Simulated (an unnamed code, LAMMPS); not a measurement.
# Relaxing amorphous ZrO2 at 4.89 g/cm^3 (84 atoms), part 3 of 4

Wanted: the relaxed structure of amorphous ZrO2 at 4.89 g/cm^3 (84 atoms) and its electronic structure.

unnamed code; Kohn-Sham DFT, PBE, PAW (set soft_2), plane waves.

The cell: 28 Zr and 56 O. The quench rate of 50 K/ps is many orders above laboratory rates. The network of bonds at the start is that of the classical potential that made the cell. Only the Γ point is sampled in the main run, in a cell whose shortest periodic width is 11 Å.

So far. Step 4 (Relaxation): The relaxation changed the energy by -23.5 meV/atom, and atoms moved by 0.17 Å r.m.s., 0.56 Å at most.

## Step 6: Single point at the relaxed geometry

The electronic structure is read at the final geometry, in a run of its own.

The input, input.yaml:

```yaml
crystal:
  lattice:
    - [10.5436, 0.0, 0.0]
    - [0.0, 10.5436, 0.0]
    - [0.0, 0.0, 10.5436]
  atoms:
    - { symbol: Zr, position: [0.92758, 0.55506, 0.74494] }
    - { symbol: Zr, position: [0.27752, 0.73416, 0.27916] }
    - { symbol: Zr, position: [0.39586, 0.88686, 0.91693] }
    - { symbol: Zr, position: [0.73317, 0.74615, 0.99102] }
    - { symbol: Zr, position: [0.4094, 0.94439, 0.52335] }
    - { symbol: Zr, position: [0.41064, 0.24146, 0.35688] }
    - { symbol: Zr, position: [0.41489, 0.19506, 0.0451] }
    - { symbol: Zr, position: [0.27047, 0.45195, 0.82998] }
    - { symbol: Zr, position: [0.49613, 0.52974, 0.11199] }
    - { symbol: Zr, position: [0.89561, 0.91089, 0.71284] }
    - { symbol: Zr, position: [0.6098, 0.69477, 0.70023] }
    - { symbol: Zr, position: [0.57552, 0.9134, 0.21671] }
    - { symbol: Zr, position: [0.77169, 0.74061, 0.4547] }
    - { symbol: Zr, position: [0.87404, 0.03065, 0.04068] }
    - { symbol: Zr, position: [0.11017, 0.73453, 0.97802] }
    - { symbol: Zr, position: [0.06496, 0.00025, 0.45436] }
    - { symbol: Zr, position: [0.92526, 0.2303, 0.72884] }
    - { symbol: Zr, position: [0.76877, 0.32457, 0.00148] }
    - { symbol: Zr, position: [0.96369, 0.55828, 0.19607] }
    - { symbol: Zr, position: [0.53735, 0.1843, 0.73521] }
    - { symbol: Zr, position: [0.1944, 0.7198, 0.6495] }
    - { symbol: Zr, position: [0.17792, 0.01137, 0.13649] }
    - { symbol: Zr, position: [0.70693, 0.41814, 0.54079] }
    - { symbol: Zr, position: [0.4253, 0.54353, 0.4941] }
    - { symbol: Zr, position: [0.9274, 0.24527, 0.28347] }
    - { symbol: Zr, position: [0.23296, 0.14656, 0.78815] }
    - { symbol: Zr, position: [0.10584, 0.38931, 0.51094] }
    - { symbol: Zr, position: [0.71903, 0.08787, 0.45026] }
    - { symbol: O, position: [0.56874, 0.05573, 0.58317] }
    - { symbol: O, position: [0.90372, 0.38765, 0.12971] }
    - { symbol: O, position: [0.14978, 0.91376, 0.30569] }
    - { symbol: O, position: [0.26338, 0.051, 0.96217] }
    - { symbol: O, position: [0.45861, 0.33991, 0.16563] }
    - { symbol: O, position: [0.95765, 0.85826, 0.52516] }
    - { symbol: O, position: [0.73442, 0.83088, 0.63726] }
    - { symbol: O, position: [0.40094, 0.02829, 0.77123] }
    - { symbol: O, position: [0.60438, 0.65131, 0.45671] }
    - { symbol: O, position: [0.77379, 0.27597, 0.40363] }
    - { symbol: O, position: [0.21568, 0.90873, 0.57449] }
    - { symbol: O, position: [0.76108, 0.64234, 0.82762] }
    - { symbol: O, position: [0.01833, 0.42323, 0.34142] }
    - { symbol: O, position: [0.12571, 0.30729, 0.7161] }
    - { symbol: O, position: [0.13513, 0.64399, 0.16397] }
    - { symbol: O, position: [0.84896, 0.16125, 0.89794] }
    - { symbol: O, position: [0.84389, 0.08317, 0.62098] }
    - { symbol: O, position: [0.55726, 0.51437, 0.64801] }
    - { symbol: O, position: [0.44469, 0.78055, 0.62669] }
    - { symbol: O, position: [0.91594, 0.67012, 0.03699] }
    - { symbol: O, position: [0.26005, 0.67771, 0.45897] }
    - { symbol: O, position: [0.02694, 0.12664, 0.1487] }
    - { symbol: O, position: [0.27522, 0.28104, 0.93444] }
    - { symbol: O, position: [0.01391, 0.75503, 0.76565] }
    - { symbol: O, position: [0.41809, 0.86872, 0.33709] }
    - { symbol: O, position: [0.89414, 0.05719, 0.3589] }
    - { symbol: O, position: [0.74892, 0.90745, 0.1205] }
    - { symbol: O, position: [0.91216, 0.38142, 0.6046] }
    - { symbol: O, position: [0.66717, 0.4852, 0.04645] }
    - { symbol: O, position: [0.57197, 0.22839, 0.92487] }
    - { symbol: O, position: [0.79759, 0.59053, 0.59294] }
    - { symbol: O, position: [0.56127, 0.10961, 0.32351] }
    - { symbol: O, position: [0.48772, 0.0017, 0.06251] }
    - { symbol: O, position: [0.85554, 0.65072, 0.31155] }
    - { symbol: O, position: [0.37952, 0.27736, 0.71745] }
    - { symbol: O, position: [0.3334, 0.11714, 0.47585] }
    - { symbol: O, position: [0.31179, 0.5556, 0.67176] }
    - { symbol: O, position: [0.68886, 0.90237, 0.37988] }
    - { symbol: O, position: [0.07088, 0.56912, 0.60314] }
    - { symbol: O, position: [0.40394, 0.59136, 0.27579] }
    - { symbol: O, position: [0.03926, 0.9093, 0.02796] }
    - { symbol: O, position: [0.6892, 0.28264, 0.67033] }
    - { symbol: O, position: [0.8164, 0.89999, 0.88991] }
    - { symbol: O, position: [0.57672, 0.73043, 0.12525] }
    - { symbol: O, position: [0.53599, 0.38126, 0.4379] }
    - { symbol: O, position: [0.25224, 0.78243, 0.83807] }
    - { symbol: O, position: [0.27845, 0.82744, 0.08308] }
    - { symbol: O, position: [0.78343, 0.18068, 0.13594] }
    - { symbol: O, position: [0.30649, 0.14679, 0.20613] }
    - { symbol: O, position: [0.05463, 0.06791, 0.75006] }
    - { symbol: O, position: [0.11401, 0.55292, 0.87415] }
    - { symbol: O, position: [0.28942, 0.39394, 0.44529] }
    - { symbol: O, position: [0.55758, 0.78617, 0.87345] }
    - { symbol: O, position: [0.06576, 0.20252, 0.45001] }
    - { symbol: O, position: [0.87795, 0.3961, 0.85017] }
    - { symbol: O, position: [0.38399, 0.53038, 0.9625] }
kpoints:
  mp_grid: { grid: [1, 1, 1] }
hamiltonian:
  xc: pbe
scf:
  occupations: { method: fermi_dirac, width: 0.025 }
output:
  forces: true
  stress: true
  populations: true
  dos:
    method: { smearing: { sigma: 0.08 } }
    de: 0.05
    projected: { site_lists: { O: [O], Zr: [Zr] } }
  eigenvalues: true
  write_density: true
  write_potential: true
  volumetric_format: npy
```

Started as:

```
$ dft run input.yaml --threads 4 --pin off --max-ram 8192MiB --backend cpu --events-out ev --progress --plain --runs-dir out
```

Numbers of over 12 decimals in the logs are rounded to 6 here.

Output:

```text
[...]
Crystal: 84 atoms, lattice volume = 1172.106 Å³
Basis set: ecut = 420 eV, 22983 PW (Γ), exchange–correlation on 144×144×144 points (8 copies of the dense FFT grid, shifted against one another)
Bands: 420, of which v1, the nominal top of the filled ones, is band 336 counted from 1 (335 counted from 0)
Symmetry: 1 space group operations
[...]
k-points: 1
[...]
SCF iter   1: F=—  HF=-149059.319772 eV  |F-HF|=—  |Δ(HF+E_count)|=         —  Δρ=3.91e-3  dr2=1.60e-1  ethr=1.77e-3  ⟨swp⟩=5.0  Hψ=1565  notcnv=0  defer=46
[...]
SCF iter  10: F=-149059.313007 eV  HF=-149059.313007 eV  |F-HF|=1.67e-8  |Δ(HF+E_count)|=   1.70e-7  Δρ=1.95e-6  dr2=4.78e-8  ethr=1.49e-11  ⟨swp⟩=16.0  Hψ=3112  notcnv=0
SCF 1 converged in 10 iterations: F = -149059.313007 eV  dr2 = 4.78e-8
[...]
SCF converged after 10 iterations
Free energy (F): -149059.313007 eV
[...]
Internal energy: -149059.313007 eV  (E = F + TS)
E sigma→0 (E₀):  -149059.313007 eV
Fermi energy:    9.678750 eV
[...]
--- Forces (eV/Å), atoms counted from 1 ---
  atom   1  Zr     0.01188066    -0.00107388    -0.00318869
  atom   2  Zr     0.00087327    -0.00171972     0.00478487
  atom   3  Zr    -0.00480183     0.00043252    -0.00216821
  atom   4  Zr     0.00121523    -0.00027088    -0.00541867
  atom   5  Zr    -0.00673684     0.01267474    -0.00395870
  atom   6  Zr    -0.00704824     0.00432578     0.00634123
  atom   7  Zr    -0.00665126     0.00312354     0.01015078
  atom   8  Zr    -0.00154029    -0.00101219    -0.00569072
  atom   9  Zr    -0.00854431    -0.00837554     0.00282335
  atom  10  Zr     0.00830928     0.00650509    -0.00725110
  atom  11  Zr    -0.00426713     0.00054006    -0.01118301
  atom  12  Zr    -0.00758738     0.00704588     0.00771626
  atom  13  Zr    -0.00042821     0.00079590     0.00568585
  atom  14  Zr     0.00479889     0.00235594     0.00410504
[...]
atom  83  O     -0.00316701    -0.00186486     0.00658545
  atom  84  O      0.00118072     0.00259813     0.00558055
  max |Σ_I F_I| component: 1.11e-4 eV/Å
--- Stress (GPa, compression-positive) ---
       -5.570324       0.055413      -1.235604
        0.055413      -6.503247      -2.039033
       -1.235604      -2.039033      -4.838217
  P = ⅓ Tr σ = -5.6373 GPa (-56.373 kbar)
--- Band table (eV) ---
[...]
--- Löwdin populations: 84 sites ---
  site symbol       q [e]
     0     Zr     10.5044
     1     Zr     10.5389
     2     Zr     10.5052
[...]
83      O      6.6477
  spilling = 0.004420 (of n_electrons = 672.000000)
```

The job ended after 27 s (4 threads of Arm Neoverse V1, shared host; peak memory 1.6 GiB).

The run gave:

```
free energy                                      : -149059.3130 eV
free energy per atom                             : -1774.5156 eV/atom
SCF cycles                                       : 10
pressure                                         : -5.637 GPa
r.m.s. force component                           : 0.00423 eV/Å
longest force                                    : 0.01864 eV/Å
Fermi energy                                     : 9.679 eV
gap (highest filled to lowest empty level) : 3.438 eV
spilling of the projection                       : 0.00442
```

Löwdin charges by element and coordination (they lack the spilled electrons, 0.035 e an atom on average):

```tsv
element	coordination	atoms	mean charge (e)	spread	least	most
O	all	56	-0.684	0.0271	-0.751	-0.634
O	2	4	-0.662	0.0188	-0.689	-0.641
O	3	45	-0.682	0.0246	-0.736	-0.634
O	4	7	-0.708	0.0299	-0.751	-0.671
Zr	all	28	1.47	0.0253	1.43	1.51
Zr	5	4	1.46	0.0194	1.43	1.48
Zr	6	17	1.47	0.0261	1.43	1.51
Zr	7	7	1.48	0.0244	1.44	1.50
```

Density of states as counts of states in windows of 1 eV (from the Fermi level), total and the larger projections:

```tsv
from (eV)	to (eV)	total	O p	Zr d
-10	-7	0.0	0.0	0.0
-7	-6	8.3	5.7	2.1
-6	-5	79.1	55.2	20.3
-5	-4	75.2	57.5	14.1
-4	-3	84.1	71.6	9.2
-3	-2	79.5	73.1	4.3
-2	-1	9.8	9.2	0.4
-1	1	0.0	0.0	0.0
1	2	5.9	0.6	5.0
2	3	64.3	6.6	54.2
3	4	70.1	10.3	54.1
```

Between -26 and -10 eV lie 112 more states.

The stored curve holds about 448 of the 672 electrons; the rest, give or take the few that broadening carries across the Fermi level, lie in deeper levels below its range.

The levels nearest the highest filled one (over half full), pooled over k-points and spins:

```tsv
level less the highest filled one (eV)	occupation
-0.325	2
-0.231	2
-0.22	2
-0.150	2
-0.105	2
0	2
3.44	0
3.60	0
3.71	0
3.78	0
3.79	0
3.83	0
```

Valence density in the bc plane at fractional x = 0.396, with atoms of Zr and O within 0.2 Å of it. It is the smooth field of the valence electrons, not physical close to the nuclei.

Ten even steps from '0' (0.0 e/Å³) to '9' (6.5 e/Å³), each cell a mean:
```
000001110000002894100000034420
000000000000001562000000155541
000000000000000110000000145531
110000000000000000000000012211
663000000000000000000000000002
994100124310000000000000000003
331000159610000000000000000001
000000135310000000000001100000
000000000000000000000013210000
000000000000000000000012210122
200000000000000232100000002555
310110000000002565200000002556
101110000000001465200000001343
000111121000000122000000000110
000002555200000000000000023200
000002555200000001100000268410
000001343100000027730000145300
000000000000000038841000001000
000000000000000013310000000000
000000000111000000000000000000
000001100111000000000000000000
000024421000000000000000000000
000146551000000000000000000000
000035541000001342000000000000
```
Columns run along b (10.5 Å), rows up along c (10.5 Å). Atoms in or near the plane, at fractional coordinates: Zr at (0.89, 0.92), Zr at (0.94, 0.52), Zr at (0.24, 0.36), Zr at (0.20, 0.05), O at (0.03, 0.77), O at (0.28, 0.72), O at (0.59, 0.28), O at (0.53, 0.96).

Electrostatic potential energy in the bc plane at fractional x = 0.396, with atoms of Zr and O within 0.2 Å of it. With pseudopotentials it is smooth inside the atoms' cores, unlike the true potential.

Values in eV, 13 rows by 16 columns, each cell a mean:
```
  8   8  -3  -8   5  11  13   2 -33  -8  14  12   4 -33 -50 -18
  8  11  10  10  12  12  10   8   6  12  14  13   5 -30 -46 -16
-30  -6  10   9   5  10   9   7  11  13  14  14  12   6   3  -1
-14   2  10  -1 -33  -5  13  12  13  14  14  14  13  13  13   7
  9  12  12  11   3  11  14  12  11  11  13  11  -9   6   7   4
-10  10  14  14  14  14  12   2 -18 -12   7  12   6   3 -29 -43
-13   5   6   9   8  12  10 -10 -52 -43   0  12  13   3 -35 -49
  8  10   1 -29 -30   0  10   4 -13  -8   7  12  12   5  -2   0
 14  12  -4 -48 -49  -7  11  13   8  -8   4   9   9 -20 -23  11
 14  13   8  -4  -4   7  13  13   2 -34  -8   7   7   6   7  13
 13  12   9   7   9   4  11  10   6   5  10  10  10  12  12  13
 12   6 -19 -31  -4   9  12   6   0   4  10  12  13  13  13  13
 11   2 -40 -54 -18   9  12   9  -6   5  12  13  11   4   1   7
```
Columns run along b (10.5 Å; values clipped at the 3rd and 97th percentile), rows up along c (10.5 Å). Atoms in or near the plane, at fractional coordinates: Zr at (0.89, 0.92), Zr at (0.94, 0.52), Zr at (0.24, 0.36), Zr at (0.20, 0.05), O at (0.03, 0.77), O at (0.28, 0.72), O at (0.59, 0.28), O at (0.53, 0.96).

Mean Löwdin charges: O -0.68, Zr +1.47 e (they miss 0.44 % of the electrons, so they add up to more than the cell's charge). The largest share in the top eV of filled states is O p (94 % of the projected weight), and in the lowest eV of empty states Zr d (86 % of the projected weight).

The surroundings of O64, which has 2 bonded neighbours where the commonest count for O is 3, nearest first, numbered as they follow in the input and with coordinates relative to it.

```tsv
atom	x	y	z	distance (Å)	bonds	Löwdin charge (e)
O64	0.00	0.00	0.00	0.00	2	-0.67
Zr6	0.81	1.31	-1.25	1.99	6	1.51
Zr5	0.80	-1.82	0.50	2.05	6	1.48
O39	-1.24	-2.20	1.04	2.73	3	-0.71
O29	2.48	-0.65	1.13	2.80	3	-0.70
O77	-0.28	0.31	-2.84	2.87	3	-0.69
O60	2.40	-0.08	-1.61	2.89	3	-0.72
O80	-0.46	2.92	-0.32	2.97	3	-0.70
O82	-2.82	0.90	-0.27	2.97	3	-0.71
O63	0.49	1.69	2.55	3.10	3	-0.64
Zr16	-2.83	-1.23	-0.23	3.10	5	1.47
O53	0.89	-2.62	-1.46	3.13	3	-0.70
```

The column of bonds counts only the pairs O-Zr within 2.82 Å; other neighbours, such as metal atoms beside each other in a compound, aren't counted, and periodic images can show an atom twice.

## Step 7: K-mesh 2×2×2

A denser mesh tests the sampling of the Brillouin zone.

Changes to input.yaml since step 6:

```diff
@@ -8,3 +8,3 @@
 kpoints:
-  mp_grid: { grid: [1, 1, 1] }
+  mp_grid: { grid: [2, 2, 2] }
 hamiltonian:
@@ -22,4 +22 @@
   eigenvalues: true
-  write_density: true
-  write_potential: true
-  volumetric_format: npy
```

Output:

```text
[...]
Crystal: 84 atoms, lattice volume = 1172.106 Å³
Basis set: ecut = 420 eV, 22983 PW (Γ), exchange–correlation on 144×144×144 points (8 copies of the dense FFT grid, shifted against one another)
Bands: 420, of which v1, the nominal top of the filled ones, is band 336 counted from 1 (335 counted from 0)
Symmetry: 1 space group operations
[...]
k-points: 8
[...]
SCF iter   1: F=—  HF=-149059.405331 eV  |F-HF|=—  |Δ(HF+E_count)|=         —  Δρ=3.89e-3  dr2=1.59e-1  ethr=1.77e-3  ⟨swp⟩=4.9  Hψ=12356  notcnv=0  defer=375
[...]
SCF iter   9: F=—  HF=-149059.397977 eV  |F-HF|=—  |Δ(HF+E_count)|=   4.50e-7  Δρ=2.35e-6  dr2=1.02e-7  ethr=2.27e-10  ⟨swp⟩=2.0  Hψ=4184  notcnv=0  defer=625
SCF iter  10: F=-149059.397977 eV  HF=-149059.397977 eV  |F-HF|=1.05e-8  |Δ(HF+E_count)|=   1.60e-7  Δρ=1.75e-6  dr2=3.99e-8  ethr=1.49e-11  ⟨swp⟩=12.0  Hψ=13859  notcnv=0
SCF 1 converged in 10 iterations: F = -149059.397977 eV  dr2 = 3.99e-8
[...]
SCF converged after 10 iterations
Free energy (F): -149059.397977 eV
[...]
Internal energy: -149059.397977 eV  (E = F + TS)
E sigma→0 (E₀):  -149059.397977 eV
Fermi energy:    9.699197 eV
[...]
Σ components = -149059.397977   (vs F -149059.397977, Δ=0.00e0)
--- Forces (eV/Å), atoms counted from 1 ---
  atom   1  Zr     0.03344801     0.00797633     0.00385965
  atom   2  Zr     0.01206089     0.02213831     0.02622081
  atom   3  Zr     0.00443305     0.01732334     0.01615812
  atom   4  Zr    -0.01289994    -0.02568202    -0.00451147
[...]
atom  84  O      0.00578744     0.00443881    -0.00456031
  max |Σ_I F_I| component: 1.07e-4 eV/Å
--- Stress (GPa, compression-positive) ---
       -5.610988       0.053682      -1.229388
        0.053682      -6.508003      -2.048507
       -1.229388      -2.048507      -4.832263
  P = ⅓ Tr σ = -5.6504 GPa (-56.504 kbar)
--- Band table (eV; the first three rows and the last of 8) ---
[...]
--- Löwdin populations: 84 sites ---
  site symbol       q [e]
     0     Zr     10.5004
     1     Zr     10.5390
     2     Zr     10.5034
[...]
83      O      6.6483
  spilling = 0.004429 (of n_electrons = 672.000000)
```

Wall time 4.3 min (4 threads); peak memory 6.3 GiB.

The program notes that it cut back its work space to fit the memory limit.

Geometry and reference: those of the single point at the relaxed geometry.

Forces differ from those of the single point at the relaxed geometry by 15 meV/Å r.m.s.; the energy by -1.0 meV/atom and the gap by -0.052 eV. It took 4.3 min and 10 cycles; the reference's time can't be set against it, since the two runs asked for unlike analyses.

(Part 3 of 4 ends here.)

[Logs are printed without paths, hosts, clocks, repeated set-up lines and the standing remarks that a program may print on its own settings, such as how far it seeks lower states.]

[Hosts, paths, dates, database ids (printed as entryN), source tags and the programs' standing remarks are cut or masked in the printed files.]
